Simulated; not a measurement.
# Ionisation potential and electron affinity of Si3H4C3 (hydrogen-terminated (110) film, 3 layers)

Aim: where the band edges of Si3H4C3 (hydrogen-terminated (110) film, 3 layers) lie below the vacuum, level by level.

Calculated with an electronic-structure code; density functionals and G0W0, plane waves, PAW, Coulomb interaction cut off across the vacuum.

## 1. The structure

The cell holds 10 atoms: 3 Si, 3 C and 4 H. Its edges and angles: a = 3.083 Å, b = 4.360 Å, c = 34.200 Å, α = 90.0°, β = 90.0°, γ = 90.0°. It derives from SiC. Vacuum lies along c.

The structure was relaxed with LDA (ions only). The runs that relaxed it are not among those shown. The Coulomb interaction is cut off across the vacuum.

## 2. LDA, 6×4×1 mesh

Levels along a band path, at the cheap level, show where the edges lie and whether the meshes to come will hold them.

This step: DFT, LDA, plane waves, PAW; PAW set soft_1.

The input, input.yaml:

```yaml
crystal:
  lattice:
    - [3.082985566, 0.0, 0.0]
    - [0.0, 4.36, 0.0]
    - [0.0, 0.0, 34.2]
  atoms:
    - { symbol: Si, position: [1.0, 0.0043723488, 0.4558500579] }
    - { symbol: C, position: [1.0, 0.7500028211, 0.5] }
    - { symbol: Si, position: [0.5, 0.5037121265, 0.5] }
    - { symbol: C, position: [0.5, 0.2445739916, 0.4563536953] }
    - { symbol: Si, position: [0.0, 0.0043723488, 0.5441499421] }
    - { symbol: C, position: [0.5, 0.2445739916, 0.5436463047] }
    - { symbol: H, position: [1.0, 0.8080136711, 0.4195746327] }
    - { symbol: H, position: [0.5, 0.3882145997, 0.4296265079] }
    - { symbol: H, position: [1.0, 0.8080136711, 0.5804253673] }
    - { symbol: H, position: [0.5, 0.3882145997, 0.5703734921] }
  periodic: [true, true, false]
kpoints:
  mp_grid: { grid: [6, 4, 1] }
  band_path:
    path: [[0, 0, 0], [0.5, 0, 0], [0.5, 0.5, 0], [0, 0.5, 0], [0, 0, 0]]
    npoints: 10
hamiltonian:
  xc: lda
  pseudopotentials: { kind: paw, paw: { folder: soft_1 }, xc_functional: pbe }
scf:
  occupations: { method: fermi_dirac, width: 0.02 }
  n_extra_bands: 7
output:
  eigenvalues: true
  write_density: true
  write_potential: true
  elf: true
  volumetric_format: npy
```

Run with:

```sh
dft run input.yaml --threads 3 --pin off --max-ram 92160MiB --backend cuda --events-out ev --progress --plain --runs-dir out --devices 1 --max-vram 13GiB
```

Numbers of over 12 decimals in the logs are rounded to 6 here.

The program printed:

```text
scf.n_extra_bands = 7 over 14 filled bands (N_el = 28.0): the run solves 21 bands
GPUs: using 1 of 1 available (devices: 1).
Engine: dft, x86_64-unknown-linux-gnu
Pseudopotentials: kind: paw
Pseudopotential: Si, paw, valence charge 4, recommended cutoff 420 eV (normal), soft_1/Si.paw
Pseudopotential: C, paw, valence charge 4, recommended cutoff 420 eV (normal), soft_1/C.paw
Pseudopotential: H, paw, valence charge 1, recommended cutoff 420 eV (normal), soft_1/H.paw
Functional definition: SPW92
  exchange = slater_x
  correlation = pw_c
device memory: the entry about to start is reckoned to put 2.5 GiB on a device that reports 50.9 GiB free (of which the cap on the GPU budget leaves the run 13.0 GiB)
GPU FFT provider: cuFFT
GPU libraries: cuBLAS 13.8.2, cuFFT 12.4.0, cuSOLVER 12.3.4
Crystal: 10 atoms, lattice volume = 459.710 Å³
Basis set: ecut = 420 eV, 8967 PW (Γ)
Bands: 21, of which v1, the nominal top of the filled ones, is band 14 counted from 1 (13 counted from 0)
Symmetry: 4 space group operations
Space group: Pmm2 (ITA 25), of the structure as read, at distance tolerance 7.7e-5 Å
k-points: 12 of 24 (time reversal used)
Non-local potential: Si, projectors of the file, l = 0: 2, l = 1: 2, l = 2: 1
Non-local potential: C, projectors of the file, l = 0: 2, l = 1: 2, l = 2: 1
Non-local potential: H, projectors of the file, l = 0: 2, l = 1: 1
PAW form: soft (Blöchl's): semilocal exchange-correlation on the pseudo side does not see the compensation charge
PAW frozen core: Si, regenerated for the run's functional, and the local potential with it (the file was generated under x = pbe(κ = 0.804, μ = 0.219515), c = pbe(β = 0.066725))
PAW frozen core: C, regenerated for the run's functional, and the local potential with it (the file was generated under x = pbe(κ = 0.804, μ = 0.219515), c = pbe(β = 0.066725))
PAW one-centre angular grid: Si, 110 points (default); XC on 64 Gauss nodes
PAW one-centre angular grid: C, 110 points (default); XC on 64 Gauss nodes
PAW one-centre angular grid: H, 110 points (default); XC on 64 Gauss nodes
Initial density: superposition of atomic densities (neutral atoms: chi_scale 0, normalization atom)
Initial wavefunctions: pseudopotential atomic-orbital guess
GPU buffer pool allocated for 172800 grid points (all kernels)
GPU transforms: local potential and band sums: pruned to the plane-wave sphere, on 24×30×240
Functional: x = slater, c = lda
SCF iter   1: F=—  HF=-2626.266568 eV  |F-HF|=—  |Δ(HF+E_count)|=         —  Δρ=6.21e-2  dr2=2.27e1  ethr=3.10e-3  ⟨swp⟩=14.6  Hψ=2646  notcnv=0
preconditioner: auto → Resta (q_TF=auto, 1.711 Å⁻¹)  ε∞=1.5  [insulator: Δε(μ)=4.659 eV  Ē_g=12.821 eV  σ=0.020 eV  W_gap=1.00  n_scr=40 (ndim 8)  ℏωp=9.2 eV  f_vac=0.743  D(μ)=0.00/eV (n_scr^D=0)  ε∞_Penn≈1.5  vacuum switching on, ρ_ref=1.2e-2 e/Å³]
SCF iter   2: F=—  HF=-2619.323388 eV  |F-HF|=—  |Δ(HF+E_count)|=    6.94e0  Δρ=2.24e-2  dr2=1.59e0  ethr=3.10e-3  ⟨swp⟩=6.4  Hψ=996  notcnv=0  defer=24
SCF iter   3: F=—  HF=-2618.893334 eV  |F-HF|=—  |Δ(HF+E_count)|=   4.30e-1  Δρ=8.85e-3  dr2=2.75e-1  ethr=3.10e-3  ⟨swp⟩=3.8  Hψ=628  notcnv=0  defer=24
SCF iter   4: F=—  HF=-2618.831724 eV  |F-HF|=—  |Δ(HF+E_count)|=   6.16e-2  Δρ=3.41e-3  dr2=8.48e-2  ethr=9.81e-4  ⟨swp⟩=5.5  Hψ=924  notcnv=0  defer=24
SCF iter   5: F=—  HF=-2618.809852 eV  |F-HF|=—  |Δ(HF+E_count)|=   2.19e-2  Δρ=5.96e-4  dr2=2.90e-3  ethr=3.03e-4  ⟨swp⟩=3.5  Hψ=476  notcnv=0  defer=24
SCF iter   6: F=—  HF=-2618.809607 eV  |F-HF|=—  |Δ(HF+E_count)|=   2.46e-4  Δρ=2.24e-4  dr2=2.24e-4  ethr=1.03e-5  ⟨swp⟩=3.9  Hψ=727  notcnv=0  defer=24
SCF iter   7: F=—  HF=-2618.809575 eV  |F-HF|=—  |Δ(HF+E_count)|=   3.16e-5  Δρ=5.65e-5  dr2=3.12e-5  ethr=8.01e-7  ⟨swp⟩=2.9  Hψ=502  notcnv=0  defer=24
SCF iter   8: F=—  HF=-2618.809571 eV  |F-HF|=—  |Δ(HF+E_count)|=   3.86e-6  Δρ=1.42e-5  dr2=1.31e-6  ethr=1.12e-7  ⟨swp⟩=2.8  Hψ=442  notcnv=0  defer=24
SCF iter   9: F=—  HF=-2618.809571 eV  |F-HF|=—  |Δ(HF+E_count)|=   2.56e-7  Δρ=5.22e-6  dr2=3.00e-7  ethr=4.68e-9  ⟨swp⟩=2.3  Hψ=436  notcnv=0  defer=24
SCF iter  10: F=-2618.809571 eV  HF=-2618.809571 eV  |F-HF|=6.34e-10  |Δ(HF+E_count)|=   6.48e-8  Δρ=5.40e-7  dr2=1.50e-9  ethr=3.57e-10  ⟨swp⟩=20.6  Hψ=2140  notcnv=0
SCF 1 converged in 10 iterations: F = -2618.809571 eV  dr2 = 1.50e-9
[...]
device memory: the entry about to start is reckoned to put 3.2 GiB on a device that reports 52.8 GiB free (of which the cap on the GPU budget leaves the run 13.0 GiB)
NSCF: frozen V_eff on 41 k-points
WARN: The output density's exchange-correlation potential varies sharply where the density is thin. Do not read a vacuum level from v_tot or v_xc, or from such a field of the output density. On a cell that repeats whose density bears no net charge and no dipole along the vacuum's axis use v_es (v_loc + v_h of the components); under efield.dipole_correction with no amplitude use v_es + v_field, which holds any externa [...]
SCF converged after 10 iterations
Free energy (F): -2618.809571 eV
Harris-Foulkes:  -2618.809571 eV  (|F-HF|=6.34e-10)
Internal energy: -2618.809571 eV  (E = F + TS)
E sigma→0 (E₀):  -2618.809571 eV
Fermi energy:    -4.156046 eV
--- Per-component energies (eV) ---
  E_band       = -307.272674
  E_kinetic    = 452.036354
  E_local      = -36026.514517  (includes V_loc(G=0)·N_el)
  E_nonlocal   = 145.309757
  E_hartree    = 17763.252291
  E_xc         = -347.668288
  E_vxc        = -369.169799  (∫ρ·V_xc dr)
  E_paw        = -1735.415930  (= ΣΔE_a)
  E_vpaw       = -35.434359  (= ΣTr[D̂ρ^β])
  E_aug_tail   = -0.003816  (compensation charges beyond the density's cutoff)
  E_ewald      = 17129.753088
  E_core_change = 0.441490  (= ΣΔE_core)
  E_smearing   = -0.000000  (= −TS)
  E_closure    = 0.000000  (closes the sum)
  Σ components = -2618.809571   (vs F -2618.809571, Δ=0.00e0)
--- Band table (eV; the first three rows and the last of 12) ---
  k-point 0: bands = [... 10 lower, -6.4824, -6.4659, -6.1934, -5.4700, -2.6522, -1.1631 (-1.1631°), -0.7877 (-0.7878°), -0.0015 (-0.0039°?), ... 3 higher]
  k-point 1: bands = [... 10 lower, -6.6155, -6.4190, -6.1630, -5.9294, -2.0854, -0.7885 (-0.7885°), -0.4455 (-0.4455°), 0.1506 (0.1505°), ... 3 higher]
  k-point 2: bands = [... 10 lower, -6.9243, -6.7940, -6.3707, -6.2499, -0.9511, -0.4151, -0.2890, 0.1839 (0.1839°), ... 3 higher]
  k-point 11: bands = [... 10 lower, -7.8848, -7.5180, -7.2597, -7.0504, -0.5171, 0.0970, 0.3635, 0.3907, ... 3 higher]
  ° read free of the cell's end (the report's vacuum.weakly_bound_levels)
  °? not known for the slab's own: over its row's bound_up_to_ev there, or no deeper under its free states than its continued_xc_part_ev in size
```

It took 15 s on 1 × NVIDIA H100 80GB HBM3 (shared by 6 runs) with 3 threads of AMD EPYC 7R13 (Zen 3), shared host; peak memory 0.99 GiB.

The column dr2 measures how far the density is from self-consistency, as an energy; F and HF (Harris–Foulkes) agree once it is small.

This step gave:

```
filled bands                    : 14
gap                             : 2.628 eV
valence top at                  : Γ
conduction bottom at            : X
least direct gap                : 2.818 eV
cell height                     : 34.2 Å
thickness between outer atoms   : 5.501 Å
ionisation potential (top face) : 5.470 eV
electron affinity (top face)    : 2.842 eV
```

The gap is indirect, with the least direct gap 0.19 eV higher.

The planar mean of the electrostatic potential energy by height above the sheet's middle:

| height above the sheet's middle (Å) | planar mean of the electrostatic potential energy (eV) |
| --- | --- |
| -5.5 | -7.9e-4 |
| -5.0 | -0.00331 |
| -4.5 | -0.0178 |
| -4.0 | -0.0854 |
| -3.5 | -0.422 |
| -3.0 | -2.12 |
| -2.5 | -4.92 |
| -2.0 | -9.64 |
| -1.5 | -14.1 |
| -1.0 | -10.7 |
| -0.5 | -10.8 |
| 0.0 | -14.5 |
| 0.5 | -10.8 |
| 1.0 | -10.7 |
| 1.5 | -14.1 |
| 2.0 | -9.64 |
| 2.5 | -4.92 |
| 3.0 | -2.12 |
| 3.5 | -0.422 |
| 4.0 | -0.0854 |
| 4.5 | -0.0178 |
| 5.0 | -0.00331 |
| 5.5 | -7.9e-4 |

## 3. HSE06, 6×4×1 mesh

The screened hybrid is the usual rung above semilocal functionals: a quarter of exact exchange, cut off beyond a few ångström.

This step: DFT, HSE06, plane waves, PAW; PAW set soft_1.

input.yaml: that of step 2 with these lines changed.

```diff
@@ -20,9 +20,9 @@
   band_path:
-    path: [[0, 0, 0], [0.5, 0, 0], [0.5, 0.5, 0], [0, 0.5, 0], [0, 0, 0]]
-    npoints: 10
+    path: [[0.0, 0.0, 0.0], [0.5, 0.0, 0.0], [0.5, 0.5, 0.0], [0.0, 0.5, 0.0]]
+    npoints: 1
 hamiltonian:
-  xc: lda
-  pseudopotentials: { kind: paw, paw: { folder: soft_1 }, xc_functional: pbe }
+  xc: hse06
+  pseudopotentials: { kind: paw, paw: { folder: soft_1 } }
 scf:
-  occupations: { method: fermi_dirac, width: 0.02 }
+  occupations: { method: fixed }
   n_extra_bands: 7
@@ -30,5 +30 @@
   eigenvalues: true
-  write_density: true
-  write_potential: true
-  elf: true
-  volumetric_format: npy
```

The program printed:

```text
[...]
GPUs: using 1 of 1 available (devices: 1).
[...]
davidson cushion auto → on  (no smearing: the cushion is to keep the highest requested band from converging to the state above it; pin scf.eigensolver.cushion to override)
[...]
GPU FFT provider: cuFFT
GPU libraries: cuBLAS 13.8.2, cuFFT 12.4.0, cuSOLVER 12.3.4
Crystal: 10 atoms, lattice volume = 459.710 Å³
Basis set: ecut = 420 eV, 8967 PW (Γ)
Bands: 21, of which v1, the nominal top of the filled ones, is band 14 counted from 1 (13 counted from 0)
[... 1 set-up line left out ...]
[...]
k-points: 12 of 24 (time reversal used)
[...]
GPU buffer pool allocated for 172800 grid points (all kernels)
[...]
iter 1 solved again at ethr=8.08e-2 eV; its pass at ethr=1.00e-1 eV (dr2=2.26e1 eV) is discarded
[...]
NSCF: frozen V_eff on 4 k-points
hybrid SCF converged: 2 outer / 8 inner (+6 warm-up), last move |dexx| = 1.82e-7 eV, tail = 2.05e-7 eV
Stability not checked: this state was not tested for a lower state beside it, because the functional holds exact exchange (a hybrid, or Hartree-Fock), whose exchange loop this test does not read (fock_operator; see scf.lower_state_search)
Free energy (F): -2727.104068 eV
Frozen-core exchange: fock
[...]
Internal energy: -2727.104068 eV  (E = F + TS)
E sigma→0 (E₀):  -2727.104068 eV
Fermi energy:    -5.930421 eV
[...]
--- Band table (eV; the first three rows and the last of 12) ---
  k-point 0: bands = [... 10 lower, -7.0269, -7.0168, -6.8227, -5.9304, -2.0412, -0.6636, -0.4928, 0.2963, ... 3 higher]
  k-point 1: bands = [... 10 lower, -7.2153, -6.9688, -6.7478, -6.4289, -1.4407, -0.2350, -0.0764, 0.7505, ... 3 higher]
  k-point 2: bands = [... 10 lower, -7.5361, -7.3701, -6.9195, -6.8175, -0.2200, 0.3299, 0.3915, 0.8865, ... 3 higher]
  k-point 11: bands = [... 10 lower, -8.6118, -8.1431, -7.8587, -7.7684, 0.2693, 0.9767, 1.1946, 1.2572, ... 3 higher]
  the weakly bound empty levels are not read free of the cell's end (exact_exchange)
```

The job ended after 42 s (1 × NVIDIA H100 80GB HBM3 (shared by 6 runs) with 3 threads; peak memory 1.7 GiB).

This step gave:

```
gap                             : 3.751 eV
valence top at                  : Γ
conduction bottom at            : X
least direct gap                : 3.889 eV
cell height                     : 34.2 Å
thickness between outer atoms   : 5.501 Å
ionisation potential (top face) : 5.930 eV
electron affinity (top face)    : 2.179 eV
exact-exchange fraction         : 0.25
```

The gap stands +1.12 eV against LDA.

## 4. G0W0@LDA, 288 bands, 6×4×1 mesh

G0W0 replaces the xc potential by the self-energy, built once from these orbitals. Only a window of levels is corrected, while the sums run over the empty bands that the input names. This step takes PAW set soft_1 files.

This step: G0W0 on LDA, plane waves, PAW; PAW set soft_1.

input.yaml: that of step 3 with these lines changed.

```diff
@@ -19,12 +19,12 @@
   mp_grid: { grid: [6, 4, 1] }
-  band_path:
-    path: [[0.0, 0.0, 0.0], [0.5, 0.0, 0.0], [0.5, 0.5, 0.0], [0.0, 0.5, 0.0]]
-    npoints: 1
 hamiltonian:
-  xc: hse06
-  pseudopotentials: { kind: paw, paw: { folder: soft_1 } }
+  xc: lda
+  pseudopotentials: { kind: paw, paw: { folder: soft_1 }, xc_functional: pbe }
 scf:
   occupations: { method: fixed }
-  n_extra_bands: 7
-output:
-  eigenvalues: true
+gw:
+  n_empty_bands: 274
+  ecut_chi: 41
+  qp_bands: [v3, c3]
+  qp_kpoints: band_edges
+  screening: { model: contour_deformation }
```

The program printed:

```text
GPUs: using 1 of 1 available (devices: 1).
[...]
GPU FFT provider: cuFFT
GPU libraries: cuBLAS 13.8.2, cuFFT 12.4.0, cuSOLVER 12.3.4
Crystal: 10 atoms, lattice volume = 459.710 Å³
Basis set: ecut = 420 eV, 8967 PW (Γ)
Bands: 24, of which v1, the nominal top of the filled ones, is band 14 counted from 1 (13 counted from 0)
[... 1 set-up line left out ...]
[...]
k-points: 12 of 24 (time reversal used)
[...]
1    13     -6.1628   -18.1395     2.5360   -15.1146  0.8010    -6.6540    -6.6516  root
[...]
10    14     -7.1607   -17.2822     2.6463   -13.7145  0.7959    -8.0926    -8.0821  root
    10    15     -1.5782    -6.3789    -3.4820   -11.2645  0.8245    -0.1553    -0.1748  root
    10    16     -1.4668    -6.7503    -3.5126   -11.7319  0.8184     0.0250     0.0021  root
    10    17     -0.8519    -5.5899    -3.5225   -10.5297  0.8279     0.5870     0.5655  root
[key lines of the parts left out:]
SCF converged after 9 iterations
Free energy (F): -2618.809571 eV
Fermi energy:    -5.469720 eV
```

Elapsed: 35 s, on 1 × NVIDIA H100 80GB HBM3 (shared by 6 runs) with 3 threads; peak memory 1.8 GiB.

Numbers from this step:

```
bands summed                                 : 288
plane waves in the screening matrix          : 281
G0W0 gap on the mesh                         : 4.062 eV
k of the valence top                         : 0, 0, 0
k of the conduction bottom                   : -0.5, 0, 0
starting gap on the mesh                     : 2.628 eV
least direct G0W0 gap on the computed points : 4.230 eV
```

The gap on the mesh goes from 2.63 eV to 4.06 eV, a correction of +1.43 eV. Between the two edge states, bare exchange in place of the xc potential would open the gap by 7.22 eV, and correlation takes back 5.79 eV.

## 5. G0W0@LDA, 692 bands, 6×4×1 mesh

Another rung: the empty bands reach about as high as the screening cutoff, so the two stay in balance.

input.yaml: that of step 4 with these lines changed.

```diff
@@ -24,5 +24,6 @@
   occupations: { method: fixed }
+  convergence: { dr2_threshold: 1.0e-10 }
 gw:
-  n_empty_bands: 274
-  ecut_chi: 41
+  n_empty_bands: 678
+  ecut_chi: 75.0
   qp_bands: [v3, c3]
```

The program printed:

```text
GPUs: using 1 of 1 available (devices: 1).
[...]
GPU FFT provider: cuFFT
GPU libraries: cuBLAS 13.8.2, cuFFT 12.4.0, cuSOLVER 12.3.4
Crystal: 10 atoms, lattice volume = 459.710 Å³
Basis set: ecut = 420 eV, 8967 PW (Γ)
Bands: 24, of which v1, the nominal top of the filled ones, is band 14 counted from 1 (13 counted from 0)
[... 1 set-up line left out ...]
[...]
k-points: 12 of 24 (time reversal used)
[...]
1    13     -6.1630   -18.1394     2.1617   -15.1146  0.7933    -7.0337    -7.0261  root
[...]
10    14     -7.1609   -17.2821     2.3360   -13.7144  0.7884    -8.4115    -8.3925  root
    10    15     -1.5785    -6.3790    -3.6979   -11.2645  0.8207    -0.3774    -0.3908  root
    10    16     -1.4670    -6.7504    -3.7414   -11.7320  0.8143    -0.2112    -0.2268  root
    10    17     -0.8520    -5.5900    -3.6951   -10.5298  0.8253     0.4087     0.3928  root
[key lines of the parts left out:]
SCF converged after 12 iterations
Free energy (F): -2618.809571 eV
Fermi energy:    -5.469936 eV
```

Wall time 70 s (1 × NVIDIA H100 80GB HBM3 (shared by 6 runs) with 3 threads); peak memory 3.2 GiB.

This step gave:

```yaml
bands_summed: 692
plane_waves_in_the_screening_matrix: 675
g0w0_gap_on_the_mesh: 4.322 eV
k_of_the_valence_top: 0, 0, 0
k_of_the_conduction_bottom: -0.5, 0, 0
starting_gap_on_the_mesh: 2.628 eV
least_direct_g0w0_gap_on_the_computed_points: 4.477 eV
```

Against the run with 6×4×1 mesh, 274 empty bands, screening to 41 eV, PAW set soft_1 files, the gap moves by +0.26 eV.

## 6. Edges on one scale

Energies in eV below the vacuum level of the top face. Times are wall times on 1 × NVIDIA H100 80GB HBM3 (shared by 6 runs) with 3 threads of AMD EPYC 7R13 (Zen 3), shared host, good to a factor of about two.

| level | mesh | ionisation potential | electron affinity | difference | time |
| --- | --- | --- | --- | --- | --- |
| LDA | 6×4×1 | 5.47 | 2.84 | 2.63 | 15 s |
| HSE06 | 6×4×1 | 5.93 | 2.18 | 3.75 | 42 s |
| G0W0@LDA, 288 bands | 6×4×1 | 5.61 | 1.55 | 4.06 | 35 s |
| G0W0@LDA, 692 bands | 6×4×1 | 6.04 | 1.72 | 4.32 | 70 s |

## 7. Summary of results

```yaml
lda: IP 5.47 eV, EA 2.84 eV
hse06: IP 5.93 eV, EA 2.18 eV
g0w0_lda_692_bands_short_of_the_band_limit: IP 6.04 eV, EA 1.72 eV
estimated_g0w0_limit: IP 6.35 eV, EA 1.84 eV
known_limits: not at the basis limit; coarse mesh for a sheet
```

What this shows: From 288 to 692 bands the ionisation potential grows by +0.43 eV while the gap changes by +0.26 eV. A line in one over the bands estimates limits of 6.35 eV and 1.84 eV. Against LDA, G0W0 at that limit moves the valence edge by −0.88 eV and the conduction edge by +1.00 eV. Absolute G0W0 levels, the valence edge above all, usually converge more slowly with bands than the gap, and all values hold for this one mesh. In a film the band edges may be surface states, so its gap need not approach the bulk's. At these cutoffs the gaps of films stand short of the band limit, often by tenths of an eV, while the trend with thickness is less touched. The mesh in the plane is coarse for a sheet; gap and any exciton binding can still move on denser ones.

[Paths, hosts, dates, memory and timing lines, banners, echoed tables and standing remarks are left out of the program output.]

[Logs are printed without paths, hosts, clocks, repeated set-up lines and the standing remarks that a program may print on its own settings, such as how far it seeks lower states.]

[Runs of the session that timed out or met a known fault of the program may be left out.]

[Cells called generated may have been cut or substituted from an entry of the Crystallography Open Database or the Materials Project.]

[Hosts, paths, dates, database ids (printed as entryN), source tags and the programs' standing remarks are cut or masked in the printed files.]
